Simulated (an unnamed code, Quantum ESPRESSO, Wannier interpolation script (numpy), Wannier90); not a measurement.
# 2H CrTe2 monolayer: anomalous Hall and Nernst conductivities from Wannier functions

Wanted: a Wannier model of 2H CrTe2 monolayer with spin–orbit coupling, checked against the run, and its Hall response.

Calculated with the unnamed code; PBE, plane waves, spinors with spin–orbit coupling; Wannier interpolation.

### Step 1. Set-up

The cell holds 3 atoms: 1 Cr and 2 Te. Cell: a = 3.529 Å, b = 3.529 Å, c = 16.590 Å, α = 90.0°, β = 90.0°, γ = 120.0°. own sheet built from covalent radii, 13 A of vacuum; start for a relaxation. Vacuum lies along c.

 

### Step 2. Coarse relaxation

The built sheet is only a guess, so atoms and in-plane cell are relaxed first, cheaply: no spin–orbit coupling and a coarse mesh. The height of the cell is held.

File input.yaml:

```yaml
crystal:
  lattice:
    - [3.52898, 0.0, 0.0]
    - [-1.76449, 3.056186, 0.0]
    - [0.0, 0.0, 16.59]
  atoms:
    - { symbol: Cr, position: [0.0, 0.0, 0.5], spin: 3.0 }
    - { symbol: Te, position: [0.33333333, 0.66666667, 0.60812708] }
    - { symbol: Te, position: [0.33333333, 0.66666667, 0.39187292] }
magnetization:
  spin_polarized: true
kpoints:
  mp_grid: { grid: [6, 6, 1] }
scf:
  occupations: { method: fermi_dirac, width: 0.05 }
  max_iter: 100
  lower_state_search: "off"
hamiltonian:
  xc: pbe
  pseudopotentials: { kind: paw, paw: { folder: soft_1 } }
relax:
  adjacent_minimum: "off"
  f_tol: 0.05
  max_steps: 40
  cell: { fix: [c, alpha, beta] }
```

Started as:

```console
> dft run input.yaml --threads 4 --pin off --max-ram 10240MiB --backend cpu --events-out ev --progress --plain --runs-dir out
```

Numbers of over 12 decimals in the logs are rounded to 6 here.

What it wrote:

```text
Engine: dft, x86_64-unknown-linux-gnu
Pseudopotentials: kind: paw
Pseudopotential: Cr, paw, valence charge 14, recommended cutoff 420 eV (normal), soft_1/Cr.paw
Pseudopotential: Te, paw, valence charge 16, recommended cutoff 420 eV (normal), soft_1/Te.paw
Functional definition: PBE
  parameter kappa = 0.804
  parameter beta = 0.066725
[...]
cell:  # Å, volume = 192.1550 Å³
    - [3.657104, 0, 0.0]
    - [-1.828552, 3.167145, 0.0]
    - [0.0, 0.0, 16.59]
  atoms:
    - { symbol: Cr, position: [3.7007434429898756e-17, 3.289549685743081e-17, 0.5] }
    - { symbol: Te, position: [0.333333, 0.666667, 0.602196] }
    - { symbol: Te, position: [0.333333, 0.666667, 0.397804] }
[key lines of the parts left out:]
SCF converged after 10 iterations
Magnetization: 2.0008 μB (24.0004 up, 21.9996 down)
Free energy (F): -17338.070674 eV
Fermi energy:    1.303648 eV
P = ⅓ Tr σ = -0.0067 GPa (-0.067 kbar)
```

It took 7.7 s on 4 threads of Intel Xeon Platinum 8375C at 2.90GHz (Ice Lake), shared host; peak memory 0.55 GiB.

Relaxation path:

```
step  energy less that of the first step (eV)  largest force component (eV/Å)  pressure (GPa)  volume (Å³)
   1                                   0.0000                          0.4497            0.38       178.93
   2                                  -0.0237                          0.8844            1.01       195.87
   3                                  -0.0966                          0.0098            0.17       189.92
   4                                  -0.0980                          0.0447            0.00       191.37
   5                                  -0.0984                          0.0064            0.00       192.15
  6*                                  -0.0995                          0.0069           -0.01       192.15
```

Relaxation steps marked * repeat the geometry before them on a plane-wave basis chosen anew for their cell, so energy and pressure can jump there.

Forces are held to the 12 operations that the run works with; a distortion that breaks them can't arise in this run.

```
cell as run  before  after  change
      a (Å)   3.529  3.657  +3.6 %
      b (Å)   3.529  3.657  +3.6 %
```

The atoms that moved most (Å, along periodic axes as changes of fractional coordinates times the final cell, across vacuum about the mean position):

```
atom     dx     dy      dz  length
 Te2  0.000  0.000  -0.098   0.098
 Te3  0.000  0.000   0.098   0.098
```

The relaxed structure:

```
Cr Te
1.0
     3.65710    0.00000    0.00000
    -1.82855    3.16715    0.00000
     0.00000    0.00000   16.59000
Cr Te
1 2
Direct
  0.00000 0.00000 0.50000
  0.33333 0.66667 0.60220
  0.33333 0.66667 0.39780
```

### Step 3. Relaxation

A finer mesh and a tighter force limit carry the relaxation on; a new start also renews the basis for the changed cell.

input.yaml, the sections that differ from step 2:

```yaml
crystal:
  lattice:
    - [3.6571041673, 0.0, 0.0]
    - [-1.8285520836, 3.1671451131, 0.0]
    - [0.0, 0.0, 16.59]
  atoms:
    - { symbol: Cr, position: [0.0, 0.0, 0.5], spin: 3.0 }
    - { symbol: Te, position: [0.3333333333, 0.6666666667, 0.6021958879] }
    - { symbol: Te, position: [0.3333333333, 0.6666666667, 0.3978041121] }
kpoints:
  mp_grid: { grid: [8, 8, 1] }
relax:
  adjacent_minimum: "off"
  f_tol: 0.01
  max_steps: 60
  cell: { fix: [c, alpha, beta] }
# magnetization, scf, hamiltonian: as in step 2
```

What it wrote:

```text
[...]
Crystal: 3 atoms, lattice volume = 192.155 Å³
Basis set: ecut = 420 eV, 3715 PW (Γ), exchange–correlation on 50×50×240 points (8 copies of the dense FFT grid, shifted against one another)
Bands: 30, of which v1, the nominal top of the filled ones, is band 23 counted from 1 (22 counted from 0)
Symmetry: 12 space group operations
[...]
--- Relaxed structure (3 steps of the walk, 2 accepted, 1 SCFs on fresh bases) ---
[...]
cell:  # Å, volume = 192.3450 Å³
    - [3.658911, -2.8881825794247914e-11, 0.0]
    - [-1.829456, 3.168710, 0.0]
    - [0.0, 0.0, 16.59]
  atoms:
    - { symbol: Cr, position: [0.0, -2.8783559898885975e-17, 0.5] }
    - { symbol: Te, position: [0.333333, 0.666667, 0.601989] }
    - { symbol: Te, position: [0.333333, 0.666667, 0.398011] }
[key lines of the parts left out:]
SCF converged after 9 iterations
Magnetization: 2.0004 μB (24.0002 up, 21.9998 down)
Free energy (F): -17338.071932 eV
Fermi energy:    1.298151 eV
P = ⅓ Tr σ = 0.0019 GPa (0.019 kbar)
```

Run time: 8.4 s. Hardware: 4 threads; peak memory 0.57 GiB; 31 s of CPU time.

Little changed from the start: no atom moved by 0.005 Å and no cell edge by 0.1 %.

The relaxations use PAW potentials, the runs below norm-conserving ones.

### Step 4. Self-consistent run

Without spin–orbit coupling the anomalous Hall conductivity of a collinear magnet vanishes, so the run uses two-component states. It also sets the energy scale for the windows of the Wannier step. With the coupling on, the direction of the moments lowers the symmetry and decides which components may be finite. A path through the zone is solved too, as a test for the model.

Starting order: parallel moments, majority spin along (0.00, 0.00, 1.00).

File input.yaml:

```yaml
crystal:
  lattice:
    - [3.6589113368, 0.0, 0.0]
    - [-1.8294556684, 3.1687101679, 0.0]
    - [0.0, 0.0, 16.59]
  atoms:
    - { symbol: Cr, position: [0.0, 0.0, 0.5], spin: 3.0, spin_axis: [0.0, 0.0, 1.0] }
    - { symbol: Te, position: [0.3333333333, 0.6666666667, 0.6019888114] }
    - { symbol: Te, position: [0.3333333333, 0.6666666667, 0.3980111886] }
kpoints:
  mp_grid: { grid: [7, 7, 1] }
  band_path:
    path:
      - [0.0, 0.0, 0.0]
      - [0.5, 0.0, 0.0]
      - [0.3333333333, 0.3333333333, 0.0]
      - [0.0, 0.0, 0.0]
    npoints: 15
scf:
  occupations: { method: fermi_dirac, width: 0.05 }
  n_extra_bands: 12
  max_iter: 120
  lower_state_search: "off"
  convergence: { dr2_threshold: 1.0e-08 }
hamiltonian:
  xc: pbe
  pseudopotentials: { kind: nc_fr }
magnetization:
  noncollinear: true
  spin_orbit: true
basis:
  ecutwfc: 1020.0
output:
  write_bands: true
  eigenvalues: true
checkpoint:
  write: ck
```

What it wrote:

```text
Warning: basis.ecutwfc = 1020 eV is below the records' recommended 1278.935154 eV, and the density's cutoff is lower with it unless basis.ecutrho_ratio is high enough to keep the records' density cutoff: compare with a run at a higher cutoff
[...]
Crystal: 3 atoms, lattice volume = 192.345 Å³
Basis set: ecut = 1020 eV, 14283 PW (Γ)
Bands: 58, of which v1, the nominal top of the filled ones, is band 46 counted from 1 (45 counted from 0)
Symmetry: 6 space group operations + 6 with time reversal
[...]
k-points: 12 of 49 (time reversal used)
Projection manifold: j_resolved (fully-relativistic pseudo-atomic orbitals)
[...]
Starting moments: Σ|m| = 3 μB on 1 of 3 sites
[...]
SCF iter   1: F=—  HF=-8122.733334 eV  |F-HF|=—  |Δ(HF+E_count)|=         —  Δρ=6.99e-2  dr2=1.21e1  dr2_m=2.01e0  ethr=3.10e-3  |M|=1.77e0 ∫|m|=2.56e0 μB  |m|>n=1.0e-1 m-floor=1.0e-1 τ_xc=0.0e0 mc-row=1.0e-1  β_m=0.30  ⟨swp⟩=12.8  Hψ=4071  notcnv=0  defer=9
[...]
SCF iter   6: F=—  HF=-8121.618744 eV  |F-HF|=—  |Δ(HF+E_count)|=   3.18e-4  Δρ=8.80e-4  dr2=1.71e-3  dr2_m=1.20e-4  ethr=5.20e-6  |M|=2.07e0 ∫|m|=3.32e0 μB  |m|>n=9.4e-5 m-floor=9.4e-5 τ_xc=1.3e-2 mc-row=9.4e-5 uncertified=23610  β_m=0.30  ⟨swp⟩=2.2  Hψ=1113  notcnv=0  defer=43
[...]
spin-set hold released at iteration 6 (site moments contracting): the magnetisation degrees of freedom join the quasi-Newton model from the next iteration; the mixer history was flushed
SCF iter   7: F=—  HF=-8121.619454 eV  |F-HF|=—  |Δ(HF+E_count)|=   7.10e-4  Δρ=1.67e-3  dr2=1.02e-2  dr2_m=1.18e-4  ethr=3.72e-6  |M|=2.06e0 ∫|m|=3.31e0 μB  |m|>n=1.7e-2 m-floor=1.7e-2 τ_xc=1.5e-2 mc-row=1.7e-2 uncertified=20602  β_m=0.16  ⟨swp⟩=2.0  Hψ=843  notcnv=0  defer=43  recentre
[...]
SCF iter  14: F=-8121.618798 eV  HF=-8121.618798 eV  |F-HF|=7.64e-10  |Δ(HF+E_count)|=   1.24e-8  Δρ=1.90e-6  dr2=2.43e-9  dr2_m=2.45e-9  ethr=2.17e-11  |M|=2.07e0 ∫|m|=3.33e0 μB  |m|>n=3.4e-4 m-floor=3.9e-4 τ_xc=2.2e-2 mc-row=3.9e-4 uncertified=1514  ⟨swp⟩=15.4  Hψ=2837  notcnv=0
SCF 1 converged in 14 iterations: F = -8121.618798 eV  dr2 = 2.43e-9
NSCF: frozen V_eff on 46 k-points
SCF converged after 14 iterations
Magnetization: |M| = 2.0677 μB,  M = (-0.0000, +0.0000, +2.0677) μB
Absolute magnetization: 3.3311 μB (∫|m|)
  site 0: m = (-0.0000, -0.0000, +2.4708) μB, |m| = 2.4708 μB  (R = 1.12 Å)
  site 1: m = (-0.0000, +0.0000, -0.1851) μB, |m| = 0.1851 μB  (R = 1.12 Å)
  site 2: m = (+0.0000, -0.0000, -0.1851) μB, |m| = 0.1851 μB  (R = 1.12 Å)
Free energy (F): -8121.618798 eV
[...]
Internal energy: -8121.596007 eV  (E = F + TS)
E sigma→0 (E₀):  -8121.607402 eV
Entropy (-TS):   -0.022792 eV (-7.597 meV/atom)
Fermi energy:    1.359104 eV
[...]
--- Band table (eV; the first three rows and the last of 12) ---
  k-point 0: bands = [... 42 lower, 0.8529, 1.1104, 1.4057, 2.7711, 3.3026, 3.4662, 3.7977, 3.8865, ... 8 higher]
  k-point 1: bands = [... 42 lower, 0.6671, 0.8412, 1.0373, 2.3321, 2.6317, 2.7421, 3.1087, 3.4838, ... 8 higher]
  k-point 2: bands = [... 42 lower, 0.3517, 0.4696, 0.7420, 1.3225, 2.1033, 2.1952, 2.5343, 3.5954, ... 8 higher]
  k-point 11: bands = [... 42 lower, 0.0120, 0.0888, 0.5644, 0.6532, 1.4842, 2.2193, 2.6015, 3.5328, ... 8 higher]
```

It took 73 s on 4 threads; peak memory 3.1 GiB.

Reading the cycles: dr2 is the Hartree energy of the density residual (eV), the measure of convergence; HF is the Harris–Foulkes estimate of the energy, which meets the free energy F at convergence.

Read from the output:

| Property | Result |
| --- | --- |
| Fermi energy | 1.359 eV |
| magnetization | 2.068 μB |

Spin moment about the atom, smooth weight 0.5 Å wide by atom:

```
atom  x (μB)  y (μB)  z (μB)  size
 Cr1    0.00    0.00    2.28  2.28
 Te2    0.00    0.00   -0.14  0.14
 Te3    0.00    0.00   -0.14  0.14
```

The run ends ferromagnetic, in the typed pattern.

The cutoff lies under the one recommended for these potentials, to save time; total energies need not be converged at it.

### Step 5. Topological invariants

The run restarts from the converged density, follows the filled states over planes of the zone, and reads parities where the symmetry of the state allows it.

input.yaml, the sections that differ from step 4:

```yaml
kpoints:
  mp_grid: { grid: [7, 7, 1] }
checkpoint:
  read: ck
output:
  topological_invariants: true
# crystal, scf, hamiltonian, magnetization, basis: as in step 4
```

What it wrote:

```text
[...]
Crystal: 3 atoms, lattice volume = 192.345 Å³
Basis set: ecut = 1020 eV, 14283 PW (Γ)
Bands: 58, of which v1, the nominal top of the filled ones, is band 46 counted from 1 (45 counted from 0)
Symmetry: 6 space group operations + 6 with time reversal
[...]
k-points: 12 of 49 (time reversal used)
[...]
smallest direct gap kept (no minimum is searched for): 0.0013 eV, known to 3.4e-3 eV, at k = (0.0893, 0.8839, 0.0000) in reciprocal vectors
  plane       C
  k3 = 0      –   in a cell that reaches it, or an image of one, bands 46 and 47 are not found separated: smallest gap kept 0.0013 eV, known to 3.4e-3 eV, at k = (0.0893, 0.8839, 0.0000) in reciprocal vectors
[key lines of the parts left out:]
Converged-ψ floor refinement (derivative, response, wavefunction or occupation consumer): ⟨swp⟩=10.2  Hψ=3067  notcnv=0
SCF converged after 3 iterations
Magnetization: |M| = 2.0677 μB,  M = (+0.0000, +0.0000, +2.0677) μB
Free energy (F): -8121.618798 eV
Fermi energy:    1.359171 eV
```

Wall time 89 s (4 threads); peak memory 3.8 GiB.

Planes of the zone:

```
normal   place                         result
    b3  centre  bands touch or are unresolved
```

The lowest 46 bands and the next ones touch, or come too close for this mesh to tell, so no index of the whole zone is read.

### Step 6. Overlaps and projections

The dense sums are done on a tight-binding model made from this coarse mesh. The frozen window covers the Fermi energy, where the model has to be best; the outer window reaches high to give the trial orbitals states to project on.

Trial orbitals: Cr 4s, Cr 3d, Te 5s and Te 5p (28 spinor functions). The windows are counted from the Fermi energy of the run before: outer to 10.4 eV above it, frozen to 3.0 eV.

input.yaml: that of step 5 with these lines changed.

```diff
@@ -27,3 +27,12 @@
   read: ck
+  post_process_only: true
 output:
-  topological_invariants: true
+  wannier:
+    kmesh: [4, 4, 1]
+    projections:
+      - { species: Cr, l: s, shell: 4 }
+      - { species: Cr, l: d, shell: 3 }
+      - { species: Te, l: s, shell: 5 }
+      - { species: Te, l: p, shell: 5 }
+    seedname: w
+    disentanglement: { window: [-11.27, 11.74], frozen_window: [-11.27, 4.36] }
```

What it wrote:

```text
[...]
Crystal: 3 atoms, lattice volume = 192.345 Å³
Basis set: ecut = 1020 eV, 14283 PW (Γ)
Bands: 58, of which v1, the nominal top of the filled ones, is band 46 counted from 1 (45 counted from 0)
Symmetry: 6 space group operations + 6 with time reversal
[...]
k-points: 12 of 49 (time reversal used)
Projection manifold: j_resolved (fully-relativistic pseudo-atomic orbitals)
[...]
SCF 1: post-processed at a frozen density
[...]
WARN: eigensolver did not converge (k=0): 2 band(s) unlocked after 20 sweeps at ethr=3.43e-12 eV (storage-precision floor; scheduled 1.00e-12 eV) (lowest unlocked band 56, counted from 0; max residual 1.92e-5 eV among the unlocked bands, 1.92e-5 eV over every band; other slots of this pass that fall short are told together in one closing line; warning suppressed until the next SCF loop or pass starts)
WARN: eigensolver did not converge in 7 slots of this pass, the one above among them; of largest residual over every band (k=1): 4 band(s) unlocked (lowest unlocked band 54, counted from 0; max residual 4.68e-3 eV among the unlocked bands, 4.68e-3 eV over every band); of lowest unlocked band (k=1): band 54
the Wannier pass solved 7 of the 16 points of its mesh, and has the states at the others by symmetry: states obtained by the crystal's operations at points that were solved too leave a residual of 5.74e-13 eV (read by the count's bands and the next), within 1.11e-5 eV
[...]
post-processed at a frozen density (a non-self-consistent diagonalisation pass)
Frozen density: held to its close (this run's Kohn–Sham map moves it by 1.002 times the closing residual that it is held to, a close tighter than 2.5e-8 e/Å³ being held as that figure; up to 4 times is held)
Magnetization: |M| = 2.0677 μB,  M = (+0.0000, -0.0000, +2.0677) μB
Absolute magnetization: 3.3311 μB (∫|m|)
  site 0: m = (+0.0000, -0.0000, +2.4708) μB, |m| = 2.4708 μB  (R = 1.12 Å)
  site 1: m = (+0.0000, -0.0000, -0.1851) μB, |m| = 0.1851 μB  (R = 1.12 Å)
  site 2: m = (+0.0000, -0.0000, -0.1851) μB, |m| = 0.1851 μB  (R = 1.12 Å)
Free energy (F): -8121.618798 eV
[...]
Internal energy: -8121.596007 eV  (E = F + TS)
E sigma→0 (E₀):  -8121.607402 eV
Entropy (-TS):   -0.022792 eV (-7.597 meV/atom)
Fermi energy:    1.359104 eV
[...]
--- Band table (eV; the first three rows and the last of 12) ---
  k-point 0: bands = [... 42 lower, 0.8529, 1.1104, 1.4057, 2.7711, 3.3026, 3.4662, 3.7977, 3.8865, ... 8 higher]
  k-point 1: bands = [... 42 lower, 0.6671, 0.8412, 1.0373, 2.3321, 2.6317, 2.7421, 3.1087, 3.4838, ... 8 higher]
  k-point 2: bands = [... 42 lower, 0.3517, 0.4696, 0.7420, 1.3225, 2.1033, 2.1952, 2.5343, 3.5954, ... 8 higher]
  k-point 11: bands = [... 42 lower, 0.0120, 0.0888, 0.5644, 0.6532, 1.4842, 2.2193, 2.6015, 3.5328, ... 8 higher]
```

Run time: 55 s. Hardware: 4 threads; peak memory 2.4 GiB.

The run warns that some states missed the solver's threshold; the test on the path below shows whether that reached the model.

The run wrote the overlaps, projections and energies for the next step.

(Continued in part 2 of 3.)

[Logs and program files are shortened in this print: banners, set-up blocks, solver, clock and traceback lines can be left out without a mark of their own.]

[Logs are printed without paths, hosts, clocks, repeated set-up lines and the standing remarks that a program may print on its own settings, such as how far it seeks lower states.]

[Hosts, paths, dates, database ids (printed as entryN), source tags and the programs' standing remarks are cut or masked in the printed files.]

[Where a cell is said to come from a database of computed structures, the database is the Materials Project.]

[Lattice constants of own cells that a recipe calls measured were typed without a cited source.]

[This study's Quantum ESPRESSO runs used version 7.5.]
